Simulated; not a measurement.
# Ge5F2 (fluorine-terminated (110) film, 5 layers): the gap up the ladder of methods, part 2 of 2

Wanted: a ladder of band gaps for Ge5F2 (fluorine-terminated (110) film, 5 layers), from density functionals to G0W0.

Density functionals, hybrids and G0W0, plane waves, PAW. Known limits of the many-body steps: finite bands, screening cutoff and k mesh; no spin-orbit coupling in G0W0.

So far. Step 3 (PBEsol+SOC on the 6×4×1 mesh): Over mesh and listed points the gap is 0.549 eV, from k = Γ to k = (0.000, 0.100, 0.000). The least direct gap found is 0.565 eV, at k = Γ. PBEsol+SOC against PBEsol: 0.549 − 0.550 = −0.001 eV, with the same mesh, set of files (read in its fully relativistic form for the spin-orbit run) and cutoff, and both edges at the same k points.

**5. G0W0@PBEsol, 4×4×1 mesh, 1495 empty bands, screening to 75 eV, PAW set soft_1 files**

G0W0 replaces the xc potential by a self-energy built once from the orbitals of the start. Levels are corrected in the window of bands that the input names, at points of the mesh.

This step: G0W0 on PBEsol, plane waves, PAW; PAW set soft_1.

input.yaml

```yaml
crystal:
  lattice:
    - [4.000810168, 0.0, 0.0]
    - [0.0, 5.658, 0.0]
    - [0.0, 0.0, 44.8]
  atoms:
    - { symbol: Ge, position: [0.0, 0.0034739222, 0.4107775823] }
    - { symbol: Ge, position: [0.0, 0.7500228169, 0.4553454924] }
    - { symbol: Ge, position: [0.5, 0.4999771831, 0.4553454924] }
    - { symbol: Ge, position: [0.5, 0.2465260778, 0.4107775823] }
    - { symbol: Ge, position: [0.0, 0.0002228646, 0.5] }
    - { symbol: Ge, position: [0.0, 0.7500228169, 0.5446545076] }
    - { symbol: Ge, position: [0.5, 0.4999771831, 0.5446545076] }
    - { symbol: Ge, position: [0.5, 0.2497771354, 0.5] }
    - { symbol: Ge, position: [0.0, 0.0034739222, 0.5892224177] }
    - { symbol: Ge, position: [0.5, 0.2465260778, 0.5892224177] }
    - { symbol: F, position: [0.0, 0.8185065345, 0.3796490739] }
    - { symbol: F, position: [0.5, 0.4314934655, 0.3796490739] }
    - { symbol: F, position: [0.0, 0.8185065345, 0.6203509261] }
    - { symbol: F, position: [0.5, 0.4314934655, 0.6203509261] }
  periodic: [true, true, false]
kpoints:
  mp_grid: { grid: [4, 4, 1] }
hamiltonian:
  xc: pbesol
  pseudopotentials: { kind: paw, paw: { folder: soft_1 }, xc_functional: pbe }
scf:
  occupations: { method: fixed }
  convergence: { dr2_threshold: 1.0e-10 }
gw:
  n_empty_bands: 1495
  ecut_chi: 75.0
  qp_bands: [v4, c4]
  qp_kpoints: band_edges
  screening: { model: contour_deformation }
```

Command:

```bash
> dft run input.yaml --threads 3 --pin off --max-ram 92160MiB --backend cuda --events-out ev --progress --plain --runs-dir out --devices 1 --max-vram 13GiB
```

Numbers of over 12 decimals in the logs are rounded to 6 here.

What it wrote:

```text
GPUs: using 1 of 1 available (devices: 1).
[...]
GPU FFT provider: cuFFT
GPU libraries: cuBLAS 13.8.2, cuFFT 12.4.0, cuSOLVER 12.3.4
Crystal: 14 atoms, lattice volume = 1014.119 Å³
Basis set: ecut = 420 eV, 19939 PW (Γ)
Bands: 101, of which v1, the nominal top of the filled ones, is band 84 counted from 1 (83 counted from 0)
Symmetry: 8 space group operations
[...]
k-points: 9 of 16
[...]
6    88     -5.2658    -7.9672    -3.6491   -11.7843  0.6953    -5.0941    -5.0978  root *
[...]
8    85     -5.7586   -11.1351    -3.3041   -14.7713  0.6916    -5.4065    -5.4265  root
     8    86     -5.7586   -11.1351    -3.3041   -14.7713  0.6916    -5.4065    -5.4265  root
     8    87     -4.0785    -9.8311    -4.0308   -14.2450  0.6758    -3.6640    -3.6955  root
     8    88     -4.0785    -9.8311    -4.0308   -14.2450  0.6758    -3.6640    -3.6955  root
[key lines of the parts left out:]
SCF converged after 13 iterations
Free energy (F): -45735.950281 eV
Fermi energy:    -6.727724 eV
```

Elapsed: 3 min, on 1 × NVIDIA H100 80GB HBM3 (shared by 6 runs) with 3 threads of AMD EPYC 7R13 (Zen 3), shared host; peak memory 9.7 GiB.

Numbers from this step:

```
bands summed                                    : 1579
plane waves in the screening matrix             : 1437
G0W0 gap over the corrected points              : 1.140 eV
k of the valence top                            : 0, 0, 0
k of the conduction bottom                      : 0, -0.5, 0
starting gap on the mesh                        : 0.5609 eV
Z at the valence top                            : 0.6874
Z at the conduction bottom                      : 0.6909
least direct G0W0 gap over the corrected points : 1.332 eV
```

Over 6 of 9 irreducible mesh points the G0W0 gap is 1.140 eV, from k = Γ to k = (0.000, -0.500, 0.000). The PBEsol gap of this run on the mesh is 0.561 eV. Other states bound it: the two that bound the G0W0 gap lie 0.609 eV apart in PBEsol, so state for state the correction is 1.140 − 0.609 = +0.531 eV, while gap against gap it is 1.140 − 0.561 = +0.579 eV. The program's warnings for this run: eigensolver not converged. The program marks 1 of the 48 corrected levels as in doubt (Σc rises), neither edge state among them.

**6. The ladder**

Each gap is the least one over the points named; times are wall times on shared hosts, not benchmarks. A G0W0 time includes the run's own self-consistent start. Runs with listed points see these and the mesh alone, so an edge that moves elsewhere is missed. Rows marked * are further runs, not shown as steps, whose inputs differ from the G0W0 step on the same start in the columns given; solver thresholds can differ too. Symmetry makes (0.000, 0.500, 0.000) and (0.000, -0.500, 0.000) one point.

```csv
level,mesh,"files, cutoff","bands summed, screening",points,gap (eV),valence top,conduction bottom,least direct gap (eV),time
PBEsol,6×4×1,"soft_1 PAW, 420 eV",-,mesh and path,0.550,Γ,"(0.000, 0.100, 0.000)",0.565,12 s
PBEsol+SOC,6×4×1,"soft_1 PAW, 420 eV",-,mesh and listed points,0.549,Γ,"(0.000, 0.100, 0.000)",0.565,14 s
HSE06,6×4×1,"soft_1 PAW, 420 eV",-,mesh and listed points,1.302,Γ,"(0.000, 0.500, 0.000)",1.468,3.4 min
G0W0@PBEsol*,4×4×1,"soft_1 PAW, 420 eV","688, 41 eV",all 9 irreducible mesh points,1.002,Γ,"(0.000, 0.250, 0.000)",1.174,82 s
G0W0@PBEsol,4×4×1,"soft_1 PAW, 420 eV","1579, 75 eV",6 of 9 irreducible mesh points,1.140,Γ,"(0.000, -0.500, 0.000)",1.332,3 min
```

**7. Results**

```json
{"PBEsol, over mesh and path": "0.550 eV", "PBEsol+SOC, over mesh and listed points": "0.549 eV", "HSE06, over mesh and listed points": "1.302 eV", "G0W0@PBEsol (1579 bands, 4×4×1), over 6 of 9 irreducible mesh points": "1.140 eV", "known limits": "finite bands, screening cutoff and k mesh; no spin-orbit coupling in G0W0"}
```

**Reading.** The rows run from 0.549 eV (PBEsol+SOC) to 1.302 eV (HSE06). They differ in mesh, bands and screening cutoff of G0W0 and the points over which the gap was sought as well as in level, so only pairs that share these are like for like. PBEsol+SOC against PBEsol: 0.549 − 0.550 = −0.001 eV, with the same mesh, set of files (read in its fully relativistic form for the spin-orbit run) and cutoff, and both edges at the same k points. The spin-orbit run sees mesh and listed points alone, so its gap is an upper bound: the coupling can move an edge off these points, and the change over the zone, its sign included where it is small, is not known. G0W0@PBEsol (1579 bands, 4×4×1) moves the gap of its own start on the mesh by 1.140 − 0.561 = +0.579 eV, with other states at the edges (they lie 0.609 eV apart at the start). Over mesh and path, PBEsol puts the conduction bottom at k = (0.000, 0.100, 0.000), where no G0W0 correction was computed. The G0W0 gap over the whole zone is therefore not known from this run; at its settings it can only be equal to or under the 1.140 eV found, and no correction is carried over from another point. For the start itself the gap is 0.550 eV over mesh and path and 0.561 eV on the mesh of the G0W0 run, in runs that differ in mesh (6×4×1 and 4×4×1). What spin-orbit coupling does to the G0W0 levels was not computed, so no sum with the G0W0 gap is formed. For G0W0@PBEsol: from 688 bands and 41 eV to 1579 bands and 75 eV the gap moves by 1.140 − 1.002 = +0.138 eV; bands and screening cutoff rise together, so their parts are not told apart. The states that bound the gap change along the series, so no limit is drawn and it is not known. For G0W0@PBEsol (1579 bands, 4×4×1): the program's warnings for this run: eigensolver not converged. The program marks 1 of the 48 corrected levels as in doubt (Σc rises), neither edge state among them. The G0W0 runs are scalar-relativistic. No pair of G0W0 runs that differ in the mesh alone is shown (4×4×1 is a supercell whose nearest images lie 16 Å apart), so the error from the mesh is not known here. G0W0 is shown with one set of atomic data (soft_1 PAW), so the error from the files is not known here. Failed or unusable runs of this series, left out of the table: G0W0@HSE06 (4×4×1 mesh, soft_1 PAW files, 420 eV, 695 empty bands) reached its time limit after 19 min.

[Paths, hosts, dates, memory and timing lines, banners, echoed tables and standing remarks are left out of the program output.]

[Logs are printed without paths, hosts, clocks, repeated set-up lines and the standing remarks that a program may print on its own settings, such as how far it seeks lower states.]

[Runs of the session that timed out or met a known fault of the program may be left out.]

[Cells called generated may have been cut or substituted from an entry of the Crystallography Open Database or the Materials Project.]

[Hosts, paths, dates, database ids (printed as entryN), source tags and the programs' standing remarks are cut or masked in the printed files.]
